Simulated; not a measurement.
# Phonons of Zn-W-W-Zn stack of (111) layers

Question: is the lattice of Zn-W-W-Zn stack of (111) layers stable, and if so, what are its coupling constant and resistivity?

Method: DFT PBEsol, scalar-relativistic, plane waves, PAW; PAW set soft_1.

**1. Starting point**

The cell holds 4 atoms: 2 Zn and 2 W. Its edges and angles: a = 2.815 Å, b = 2.815 Å, c = 17.896 Å, α = 90.0°, β = 90.0°, γ = 120.0°. Vacuum lies along c.

**2. Rough relaxation**

Large forces or a large pressure at the start call for a first relaxation with loose thresholds.

File input.yaml:

```yaml
crystal:
  lattice:
    - [2.81524, 0.0, 0.0]
    - [-1.40762, 2.43807, 0.0]
    - [0.0, 0.0, 17.8959]
  atoms:
    - { symbol: Zn, position: [0.0, 0.0, 0.30733294] }
    - { symbol: W, position: [0.33333333, 0.66666667, 0.43577765] }
    - { symbol: W, position: [0.66666667, 0.33333333, 0.56422235] }
    - { symbol: Zn, position: [0.0, 0.0, 0.69266706] }
  periodic: [true, true, false]
kpoints:
  mp_grid: { grid: [9, 9, 1] }
hamiltonian:
  xc: pbesol
  pseudopotentials: { kind: paw, paw: { folder: soft_1 }, xc_functional: pbe }
scf:
  occupations: { method: gaussian, width: 0.1 }
output:
  forces: true
  stress: true
  eigenvalues: true
relax:
  adjacent_minimum: "off"
  f_tol: 0.05
  max_steps: 80
  cell: { stress_2d_tol: 0.02 }
```

Command:

```sh
> dft run input.yaml --threads 4 --pin off --max-ram 12288MiB --backend cpu --events-out ev --progress --plain --runs-dir out
```

Numbers of over 12 decimals in the logs are rounded to 6 here.

The log of the run:

```text
Warning: crystal.periodic: the lattice vector that does not repeat stood 0.000° off the slab's normal, 17.896 Å along it as the deck builds it. The run solves the slab on a vector along the normal, 37.592 Å long, with every atom where it was (on the deck's vector they left 11.00 Å outside them, and the widest stretch free of ions among them is 2.30 Å). A fractional position that the run reports is one of the run's ce [...]
The last accepted step is kept in <dir> (removed where the run ends without a failure and the disk answers)
crystal.periodic: the lattice vector that does not repeat stood 0.000° off the slab's normal, 17.896 Å along it as the deck builds it. The run solves the slab on a vector along the normal, 37.592 Å long, with every atom where it was (on the deck's vector they left 11.00 Å outside them, and the widest stretch free of ions among them is 2.30 Å). A fractional position that the run reports is one of the run's cell, which [...]
Engine: dft, aarch64-unknown-linux-gnu
Pseudopotentials: kind: paw
Pseudopotential: Zn, paw, valence charge 12, recommended cutoff 420 eV (normal), soft_1/Zn.paw
Pseudopotential: W, paw, valence charge 14, recommended cutoff 420 eV (normal), soft_1/W.paw
Functional definition: PBEsol
  exchange = pbesol_x
  correlation = pbesol_c
Crystal: 4 atoms, lattice volume = 258.021 Å³
Basis set: ecut = 420 eV, 5081 PW (Γ), exchange–correlation on 40×40×512 points (8 copies of the dense FFT grid, shifted against one another)
Bands: 32, of which v1, the nominal top of the filled ones, is band 26 counted from 1 (25 counted from 0)
Symmetry: 12 space group operations
Space group: P-3m1 (ITA 164), of the structure as read, at distance tolerance 6.4e-5 Å
k-points: 12 of 81
Non-local potential: Zn, projectors of the file, l = 0: 2, l = 1: 2, l = 2: 3, l = 3: 1
Non-local potential: W, projectors of the file, l = 0: 3, l = 1: 2, l = 2: 2, l = 3: 1
PAW form: soft (Blöchl's): semilocal exchange-correlation on the pseudo side does not see the compensation charge
PAW frozen core: Zn, regenerated for the run's functional, and the local potential with it (the file was generated under x = pbe(κ = 0.804, μ = 0.219515), c = pbe(β = 0.066725))
PAW frozen core: W, regenerated for the run's functional, and the local potential with it (the file was generated under x = pbe(κ = 0.804, μ = 0.219515), c = pbe(β = 0.066725))
PAW one-centre angular grid: Zn, 590 points (default); XC on 64 Gauss nodes
PAW one-centre angular grid: W, 590 points (default); XC on 64 Gauss nodes
Initial density: superposition of atomic densities (neutral atoms: chi_scale 0, normalization atom)
Initial wavefunctions: pseudopotential atomic-orbital guess
Functional: x = pbesol(κ = 0.804, μ = 0.123457), c = pbesol(β = 0.046)
SCF iter   1: F=—  HF=-27078.108736 eV  |F-HF|=—  |Δ(HF+E_count)|=         —  Δρ=4.25e-2  dr2=4.82e1  ethr=3.10e-3  ⟨swp⟩=17.7  Hψ=3563  notcnv=0
preconditioner: auto → LDOS  [insulator: Δε(μ)=0.110 eV  Ē_g=6.379 eV  σ=0.100 eV  W_gap=0.54  n_scr=24 (ndim 8)  ℏωp=13.9 eV  f_vac=0.712  D(μ)=4.71/eV (n_scr^D=20)  ε∞_Penn≈5.7  β→1.0]
SCF iter   2: F=—  HF=-27075.206653 eV  |F-HF|=—  |Δ(HF+E_count)|=    2.90e0  Δρ=2.63e-2  dr2=1.60e0  ethr=3.10e-3  ⟨swp⟩=4.6  Hψ=1132  notcnv=0  defer=14
SCF iter   3: F=—  HF=-27075.118244 eV  |F-HF|=—  |Δ(HF+E_count)|=   8.84e-2  Δρ=2.65e-2  dr2=1.12e0  ethr=3.08e-3  ⟨swp⟩=4.5  Hψ=1105  notcnv=0  defer=11
SCF iter   4: F=—  HF=-27074.674587 eV  |F-HF|=—  |Δ(HF+E_count)|=   4.44e-1  Δρ=3.76e-3  dr2=3.60e-2  ethr=2.16e-3  ⟨swp⟩=2.8  Hψ=913  notcnv=0  defer=12
SCF iter   5: F=—  HF=-27074.669504 eV  |F-HF|=—  |Δ(HF+E_count)|=   5.08e-3  Δρ=1.13e-3  dr2=2.36e-3  ethr=6.93e-5  ⟨swp⟩=3.1  Hψ=952  notcnv=0  defer=12
SCF iter   6: F=—  HF=-27074.671181 eV  |F-HF|=—  |Δ(HF+E_count)|=   1.68e-3  Δρ=3.96e-4  dr2=3.27e-4  ethr=4.54e-6  ⟨swp⟩=3.2  Hψ=816  notcnv=0  defer=12
SCF iter   7: F=—  HF=-27074.671303 eV  |F-HF|=—  |Δ(HF+E_count)|=   1.22e-4  Δρ=6.81e-5  dr2=4.10e-5  ethr=6.29e-7  ⟨swp⟩=3.1  Hψ=829  notcnv=0  defer=12
SCF iter   8: F=—  HF=-27074.671439 eV  |F-HF|=—  |Δ(HF+E_count)|=   1.36e-4  Δρ=2.14e-5  dr2=2.60e-6  ethr=7.88e-8  ⟨swp⟩=3.6  Hψ=899  notcnv=0  defer=12
SCF iter   9: F=—  HF=-27074.671441 eV  |F-HF|=—  |Δ(HF+E_count)|=   1.95e-6  Δρ=9.22e-6  dr2=2.75e-7  ethr=4.99e-9  ⟨swp⟩=3.4  Hψ=881  notcnv=0  defer=12
iter 10 did not close the SCF: its close was put off until two iterations running show no level that it waits for move by more than its bar (scf_convergence_deferred on its scf_iter line)
SCF iter  10: F=-27074.671441 eV  HF=-27074.671441 eV  |F-HF|=1.04e-7  |Δ(HF+E_count)|=   3.67e-7  Δρ=2.26e-6  dr2=1.96e-8  ethr=1.92e-10  ⟨swp⟩=20.7  Hψ=3005  notcnv=0
SCF iter  11: F=-27074.671441 eV  HF=-27074.671441 eV  |F-HF|=1.54e-8  |Δ(HF+E_count)|=   9.70e-8  Δρ=5.34e-7  dr2=6.45e-10  ethr=3.77e-11  ⟨swp⟩=3.8  Hψ=1557  notcnv=0
SCF 1 converged in 11 iterations: F = -27074.671441 eV  dr2 = 6.45e-10
  greatest PAW one-centre occupation: 0.999 electrons in one spin orbital (limit 2), on the W atom at site 2 (counted from 0), in its partial waves of l = 0
relax step   1: F+E_penalty+E_count = -27074.67144128 eV  Δ(F+E_penalty+E_count) = +0.000e0 eV  max|allowed force component| = 6.322e-1 eV/Å  Δτ_max = 0.0000 Å  P = -13.032 N/m  Ω = 258.021 Å³  fix = [c, alpha, beta]  reactions: c -0.000 N/m  (11 SCF iters, dr2 threshold 1.00e-7 eV, accepted)
Crystal: 4 atoms, lattice volume = 233.804 Å³
Basis set: ecut = 420 eV, 4643 PW (Γ), exchange–correlation on 40×40×512 points (8 copies of the dense FFT grid, shifted against one another)
Initial density: handed on by an earlier stage of this run
Initial wavefunctions: those handed on with the density
iter 1 solved again at ethr=5.62e-4 eV; its pass at ethr=3.10e-3 eV (dr2=2.92e-1 eV) is discarded
SCF iter   1: F=—  HF=-27074.909819 eV  |F-HF|=—  |Δ(HF+E_count)|=         —  Δρ=9.24e-3  dr2=2.99e-1  ethr=5.62e-4  ⟨swp⟩=1.6  Hψ=3544  notcnv=0
preconditioner: auto → LDOS  [insulator: Δε(μ)=0.137 eV  Ē_g=7.853 eV  σ=0.100 eV  W_gap=0.66  n_scr=24 (ndim 8)  ℏωp=14.6 eV  f_vac=0.705  D(μ)=1.95/eV (n_scr^D=14)  ε∞_Penn≈4.4  β→1.0]
SCF iter   2: F=—  HF=-27074.900514 eV  |F-HF|=—  |Δ(HF+E_count)|=   9.30e-3  Δρ=9.07e-3  dr2=2.88e-1  ethr=5.62e-4  ⟨swp⟩=3.9  Hψ=1060  notcnv=0
SCF iter   3: F=—  HF=-27074.831538 eV  |F-HF|=—  |Δ(HF+E_count)|=   6.90e-2  Δρ=3.63e-3  dr2=1.75e-2  ethr=5.54e-4  ⟨swp⟩=2.8  Hψ=851  notcnv=0  defer=12
SCF iter   4: F=—  HF=-27074.823987 eV  |F-HF|=—  |Δ(HF+E_count)|=   7.55e-3  Δρ=9.56e-4  dr2=1.61e-3  ethr=3.36e-5  ⟨swp⟩=4.0  Hψ=1002  notcnv=0  defer=12
[...]
SCF iter   7: F=—  HF=-27074.914304 eV  |F-HF|=—  |Δ(HF+E_count)|=   1.44e-4  Δρ=2.57e-5  dr2=9.15e-7  ethr=1.08e-7  ⟨swp⟩=2.9  Hψ=744  notcnv=0  defer=10
iter 8 did not close the SCF: its close was put off until two iterations running show no level that it waits for move by more than its bar (scf_convergence_deferred on its scf_iter line)
SCF iter   8: F=-27074.914308 eV  HF=-27074.914308 eV  |F-HF|=1.01e-8  |Δ(HF+E_count)|=   3.59e-6  Δρ=7.93e-6  dr2=1.35e-7  ethr=7.69e-10  ⟨swp⟩=16.8  Hψ=2996  notcnv=0
iter 9 did not close the SCF: its close was put off until two iterations running show no level that it waits for move by more than its bar (scf_convergence_deferred on its scf_iter line)
SCF iter   9: F=-27074.914308 eV  HF=-27074.914308 eV  |F-HF|=3.78e-10  |Δ(HF+E_count)|=   6.16e-8  Δρ=1.77e-6  dr2=9.12e-9  ethr=2.60e-10  ⟨swp⟩=4.4  Hψ=1828  notcnv=0
SCF iter  10: F=-27074.914308 eV  HF=-27074.914308 eV  |F-HF|=3.23e-9  |Δ(HF+E_count)|=   2.42e-9  Δρ=3.15e-7  dr2=4.26e-10  ethr=1.75e-11  ⟨swp⟩=4.0  Hψ=1526  notcnv=0
the search or the solves at the SCF's close seem to have found levels that the self-consistency loop had missed (the run counts 1). By its estimate they hold under 1e-12 electrons; where the run keeps them, the occupations were computed again with them
SCF 3 converged in 10 iterations: F = -27074.914308 eV  dr2 = 4.26e-10
relax step   3: F+E_penalty+E_count = -27074.91430765 eV  Δ(F+E_penalty+E_count) = -9.033e-2 eV  max|allowed force component| = 1.360e-1 eV/Å  Δτ_max = 0.0691 Å  P = -0.052 N/m  Ω = 241.006 Å³  energy of the carried Pulay correction = +2.308e-3 eV  fix = [c, alpha, beta]  reactions: c -0.000 N/m  (10 SCF iters, dr2 threshold 4.00e-7 eV, accepted)
[...]
relax step   4: F+E_penalty+E_count = -27074.91738143 eV  Δ(F+E_penalty+E_count) = -3.074e-3 eV  max|allowed force component| = 3.552e-2 eV/Å  Δτ_max = 0.0253 Å  P = -0.386 N/m  Ω = 240.638 Å³  energy of the carried Pulay correction = +2.360e-3 eV  fix = [c, alpha, beta]  reactions: c -0.000 N/m  (7 SCF iters, dr2 threshold 4.00e-7 eV, accepted)
[...]
relax step   5: F+E_penalty+E_count = -27074.91762832 eV  Δ(F+E_penalty+E_count) = -2.469e-4 eV  max|allowed force component| = 7.881e-4 eV/Å  Δτ_max = 0.0025 Å  P = +0.003 N/m  Ω = 240.230 Å³  energy of the carried Pulay correction = +2.418e-3 eV  fix = [c, alpha, beta]  reactions: c +0.000 N/m  (5 SCF iters, dr2 threshold 1.31e-7 eV, accepted)
Initial wavefunctions: pseudopotential atomic-orbital guess (no wavefunctions were taken with the density)
iter 1 solved again at ethr=3.33e-7 eV; its pass at ethr=3.10e-3 eV (dr2=1.73e-4 eV) is discarded
SCF iter   1: F=—  HF=-27074.915108 eV  |F-HF|=—  |Δ(HF+E_count)|=         —  Δρ=1.06e-4  dr2=7.69e-6  ethr=3.33e-7  ⟨swp⟩=7.2  Hψ=5479  notcnv=0
preconditioner: auto → LDOS  [metal: Δε(μ)=0.088 eV  Ē_g=7.766 eV  σ=0.100 eV  W_gap=0.46  n_scr=24 (ndim 8)  ℏωp=14.4 eV  f_vac=0.706  D(μ)=4.24/eV (n_scr^D=20)  β→1.0]
SCF iter   2: F=—  HF=-27074.915121 eV  |F-HF|=—  |Δ(HF+E_count)|=   1.31e-5  Δρ=1.69e-4  dr2=5.46e-5  ethr=1.48e-8  ⟨swp⟩=4.1  Hψ=1089  notcnv=0
SCF iter   3: F=—  HF=-27074.915128 eV  |F-HF|=—  |Δ(HF+E_count)|=   7.63e-6  Δρ=1.79e-4  dr2=3.90e-5  ethr=1.48e-8  ⟨swp⟩=4.0  Hψ=904  notcnv=0
SCF iter   4: F=—  HF=-27074.915113 eV  |F-HF|=—  |Δ(HF+E_count)|=   1.52e-5  Δρ=5.40e-5  dr2=4.18e-6  ethr=1.48e-8  ⟨swp⟩=2.7  Hψ=670  notcnv=0
SCF iter   5: F=—  HF=-27074.915245 eV  |F-HF|=—  |Δ(HF+E_count)|=   1.32e-4  Δρ=1.62e-5  dr2=6.26e-7  ethr=8.04e-9  ⟨swp⟩=2.9  Hψ=717  notcnv=0
SCF iter   6: F=—  HF=-27074.915245 eV  |F-HF|=—  |Δ(HF+E_count)|=   4.85e-8  Δρ=2.89e-6  dr2=3.15e-8  ethr=1.20e-9  ⟨swp⟩=3.0  Hψ=745  notcnv=0
SCF iter   7: F=—  HF=-27074.915245 eV  |F-HF|=—  |Δ(HF+E_count)|=   1.45e-8  Δρ=4.99e-7  dr2=8.28e-10  ethr=6.06e-11  ⟨swp⟩=3.8  Hψ=957  notcnv=0
SCF iter   8: F=—  HF=-27074.915245 eV  |F-HF|=—  |Δ(HF+E_count)|=   1.10e-9  Δρ=1.04e-7  dr2=2.23e-11  ethr=1.59e-12  ⟨swp⟩=3.2  Hψ=931  notcnv=0
SCF iter   9: F=—  HF=-27074.915245 eV  |F-HF|=—  |Δ(HF+E_count)|=  5.35e-10  Δρ=3.37e-8  dr2=4.08e-12  ethr=1.00e-12  ⟨swp⟩=1.6  Hψ=418  notcnv=0
SCF iter  10: F=-27074.915245 eV  HF=-27074.915245 eV  |F-HF|=3.06e-10  |Δ(HF+E_count)|=  3.64e-11  Δρ=2.21e-8  dr2=1.70e-12  ethr=1.00e-12  ⟨swp⟩=14.1  Hψ=3249  notcnv=0
SCF 6 converged in 10 iterations: F = -27074.915245 eV  dr2 = 1.70e-12
relax step   6: F+E_penalty+E_count = -27074.91524499 eV  Δ(F+E_penalty+E_count) = +2.383e-3 eV  max|allowed force component| = 8.079e-4 eV/Å  Δτ_max = 0.0000 Å  P = -0.004 N/m  Ω = 240.230 Å³  fix = [c, alpha, beta]  reactions: c -0.000 N/m  stress off target by 3.99e-3 N/m on what of the cell is left free  SCF on the basis re-selected at this cell (its energy is not comparable with the rows above)  (10 SCF iters)
basis re-selected at this cell: Δ(F+E_penalty+E_count) = +2.383e-3 eV, ΔP = -0.007 N/m vs the last step (what re-selecting the basis moved, of the pressure what is left beyond the Pulay correction that the steps carried, after the strain that the cell walked since its last selection, with what the two solves' SCF thresholds leave and, on support functions, any second-order correction that the steps lacked; it is no m [...]
SCF converged after 10 iterations
Free energy (F): -27074.915245 eV
Harris-Foulkes:  -27074.915245 eV  (|F-HF|=3.06e-10)
Internal energy: -27074.894049 eV  (E = F + TS)
E sigma→0 (E₀):  -27074.904647 eV
Entropy (-TS):   -0.021196 eV (-5.299 meV/atom)
Fermi energy:    -4.887142 eV
--- Per-component energies (eV) ---
  E_band       = -1194.355790
  E_kinetic    = 1140.558317
  E_local      = -249488.097000  (includes V_loc(G=0)·N_el)
  E_nonlocal   = 1591.085591
  E_hartree    = 123644.502077
  E_xc         = -687.162387
  E_vxc        = -564.658703  (∫ρ·V_xc dr)
  E_paw        = -20618.859099  (= ΣΔE_a)
  E_vpaw       = -1162.248000  (= ΣTr[D̂ρ^β])
  E_aug_tail   = -0.000221  (compensation charges beyond the density's cutoff)
  E_ewald      = 117341.040246
  E_core_change = 2.038427  (= ΣΔE_core)
  E_smearing   = -0.021196  (= −TS)
  E_closure    = 0.000000  (closes the sum)
  Σ components = -27074.915245   (vs F -27074.915245, Δ=0.00e0)
--- Forces (eV/Å), atoms counted from 1 ---
  atom   1  Zn     0.00000000     0.00000000    -0.00010140
  atom   2  W     -0.00000000    -0.00000000    -0.00080787
  atom   3  W     -0.00000000     0.00000000     0.00080787
  atom   4  Zn    -0.00000000    -0.00000000     0.00010140
  max |Σ_I F_I| component: 2.31e-18 eV/Å
--- 2D stress c σ (N/m, compression-positive) ---
       -0.003991      -0.000000      -0.000000
        0.000000      -0.003991      -0.000000
       -0.000000      -0.000000      -0.000000
  P = ½ c Tr σ = -0.0040 N/m
--- Band table (eV; the first three rows and the last of 12) ---
  k-point 0: bands = [... 22 lower, -7.0050, -6.4103, -5.6679, -5.3448, -5.3448, -5.0753, -5.0753, -2.0964, ... 2 higher]
  k-point 1: bands = [... 22 lower, -6.9003, -6.3518, -5.9500, -5.6452, -5.3788, -4.8397, -4.5946, -2.6283, ... 2 higher]
  k-point 2: bands = [... 22 lower, -7.2847, -6.6076, -6.3278, -5.7513, -4.8584, -3.7127, -3.3162, -3.0486, ... 2 higher]
  k-point 11: bands = [... 22 lower, -6.8497, -6.4880, -6.4880, -4.0216, -4.0216, -4.0113, -1.7485, -1.7485, ... 2 higher]
--- Relaxed structure (5 steps of the walk, 5 accepted, 1 SCFs on fresh bases) ---
  F+E_penalty+E_count = -27074.91524499 eV   max|allowed force component| = 8.079e-4 eV/Å   (the final SCF, on the basis selected at the relaxed cell)
  cell:  # Å, volume = 240.2298 Å³
    - [2.716449, 0, 0]
    - [-1.358225, 2.352514, 0]
    - [0, 0, 37.591801756216]
  atoms:
    - { symbol: Zn, position: [-5.409477116365219e-18, -1.5455648903900658e-18, 0.143600] }
    - { symbol: W, position: [0.333333, 0.666667, 0.205947] }
    - { symbol: W, position: [0.666667, 0.333333, 0.270112] }
    - { symbol: Zn, position: [5.409477116365218e-18, 1.5455648903900668e-18, 0.332459] }
```

Wall time 28 s (4 threads of Arm Neoverse N1, shared host); peak memory 0.63 GiB.

Relaxation path:

| step | energy less that of the first step (eV) | largest force component (eV/Å) | volume (Å³) |
| --- | --- | --- | --- |
| 1 | 0.0000 | 0.6322 | 258.02 |
| 2 | -0.1525 | 1.0898 | 233.80 |
| 3 | -0.2429 | 0.1360 | 241.01 |
| 4 | -0.2459 | 0.0355 | 240.64 |
| 5 | -0.2462 | 0.0008 | 240.23 |
| 6* | -0.2438 | 0.0008 | 240.23 |

Relaxation steps marked * repeat the geometry before them on a plane-wave basis chosen anew for their cell, so energy and pressure can jump there.

Forces are held to the 12 operations that the run works with; a distortion that breaks them can't arise in this run.

| cell as run | before | after | change |
| --- | --- | --- | --- |
| a (Å) | 2.815 | 2.716 | -3.5 % |
| b (Å) | 2.815 | 2.716 | -3.5 % |

The atoms that moved most (Å, along periodic axes as changes of fractional coordinates times the final cell, across vacuum about the mean position):

| atom | dx | dy | dz | length |
| --- | --- | --- | --- | --- |
| Zn4 | 0.000 | 0.000 | 0.102 | 0.102 |
| Zn1 | 0.000 | 0.000 | -0.102 | 0.102 |
| W2 | 0.000 | 0.000 | -0.057 | 0.057 |
| W3 | 0.000 | 0.000 | 0.057 | 0.057 |

The relaxed structure:

```xyz
4
Lattice="2.7164 0.0000 0.0000 -1.3582 2.3525 0.0000 0.0000 0.0000 37.5918" Properties=species:S:1:pos:R:3
Zn    0.0000    0.0000    5.3982
W     0.0000    1.5683    7.7419
W     1.3582    0.7842   10.1540
Zn    0.0000    0.0000   12.4977
```

This step gave:

| Item | Value |
| --- | --- |
| metallic on mesh | yes |
| gap on the k-mesh | 0 eV |

The relaxation ends with a largest force component of 8.1e-4 eV/Å.

**3. Relaxation**

The structure is brought to rest under this functional.

input.yaml, the sections that differ from step 2:

```yaml
crystal:
  lattice:
    - [2.7164491065, 0.0, 0.0]
    - [-1.3582245533, 2.3525139344, 0.0]
    - [0.0, 0.0, 37.5918017562]
  atoms:
    - { symbol: Zn, position: [0.0, 0.0, 0.1435998452] }
    - { symbol: W, position: [0.3333333333, 0.6666666667, 0.2059467078] }
    - { symbol: W, position: [0.6666666667, 0.3333333333, 0.2701118785] }
    - { symbol: Zn, position: [0.0, 0.0, 0.3324587411] }
  periodic: [true, true, false]
kpoints:
  mp_grid: { grid: [12, 12, 1] }
relax:
  adjacent_minimum: "off"
  f_tol: 0.005
  max_steps: 80
  cell: { stress_2d_tol: 0.02 }
# hamiltonian, scf, output: as in step 2
```

The log of the run:

```text
[the first part of the log is left out]
  E_aug_tail   = -0.000219  (compensation charges beyond the density's cutoff)
  E_ewald      = 117669.910727
  E_core_change = 2.038427  (= ΣΔE_core)
  E_smearing   = -0.016806  (= −TS)
  E_closure    = -0.000000  (closes the sum)
  Σ components = -27074.939699   (vs F -27074.939699, Δ=0.00e0)
--- Forces (eV/Å), atoms counted from 1 ---
  atom   1  Zn     0.00000000    -0.00000000    -0.00017332
  atom   2  W      0.00000000     0.00000000    -0.00195931
[...]
P = ½ c Tr σ = 0.0110 N/m
--- Band table (eV; the first three rows and the last of 19) ---
[...]
--- Relaxed structure (5 steps of the walk, 4 accepted, 1 SCFs on fresh bases) ---
[...]
cell:  # Å, volume = 238.9770 Å³
    - [2.709357, 2.8792146180990116e-11, 0]
    - [-1.354678, 2.346372, 0]
    - [0, 0, 37.5918017562]
  atoms:
    - { symbol: Zn, position: [-3.2599600271015713e-19, 0, 0.142963] }
    - { symbol: W, position: [0.333333, 0.666667, 0.206041] }
    - { symbol: W, position: [0.666667, 0.333333, 0.270017] }
    - { symbol: Zn, position: [3.2599600271015727e-19, 0, 0.333095] }
```

It took 35 s on 4 threads; peak memory 0.67 GiB; 2.3 min of CPU time.

Step by step:

| step | energy less that of the first step (eV) | largest force component (eV/Å) | volume (Å³) |
| --- | --- | --- | --- |
| 1 | 0.0000 | 0.1504 | 240.23 |
| 2 | 0.0017 | 0.3437 | 238.87 |
| 3 | -0.0024 | 0.0384 | 239.75 |
| 4 | -0.0034 | 0.0038 | 239.10 |
| 5 | -0.0034 | 0.0019 | 238.98 |
| 6 | -0.0032 | 0.0020 | 238.98 |

The log counts 1 steps on a newly chosen plane-wave basis, not all of them marked here; energy and pressure can jump at such steps. Relaxation step 2 was tried and not accepted.

| cell as run | before | after | change |
| --- | --- | --- | --- |
| a (Å) | 2.716 | 2.709 | -0.3 % |
| b (Å) | 2.716 | 2.709 | -0.3 % |

The atoms that moved most (Å, along periodic axes as changes of fractional coordinates times the final cell, across vacuum about the mean position):

| atom | dx | dy | dz | length |
| --- | --- | --- | --- | --- |
| Zn1 | 0.000 | 0.000 | -0.024 | 0.024 |
| Zn4 | 0.000 | 0.000 | 0.024 | 0.024 |

The relaxed structure:

```cif
data_structure
_symmetry_space_group_name_H-M 'P 1'
_symmetry_Int_Tables_number 1
_cell_length_a 2.7094
_cell_length_b 2.7094
_cell_length_c 37.5918
_cell_angle_alpha 90.000
_cell_angle_beta 90.000
_cell_angle_gamma 120.000
_cell_volume 238.98
loop_
_atom_site_label
_atom_site_type_symbol
_atom_site_fract_x
_atom_site_fract_y
_atom_site_fract_z
_atom_site_occupancy
Zn1 Zn 0.00000 0.00000 0.14296 1
W2 W 0.33333 0.66667 0.20604 1
W3 W 0.66667 0.33333 0.27002 1
Zn4 Zn 0.00000 0.00000 0.33310 1
```

The relaxation ends with a largest force component of 0.0020 eV/Å.

(Part 1 of 3 ends here.)

[Logs are printed without paths, hosts, clocks, repeated set-up lines and the standing remarks that a program may print on its own settings, such as how far it seeks lower states.]

[Hosts, paths, dates, database ids (printed as entryN), source tags and the programs' standing remarks are cut or masked in the printed files.]
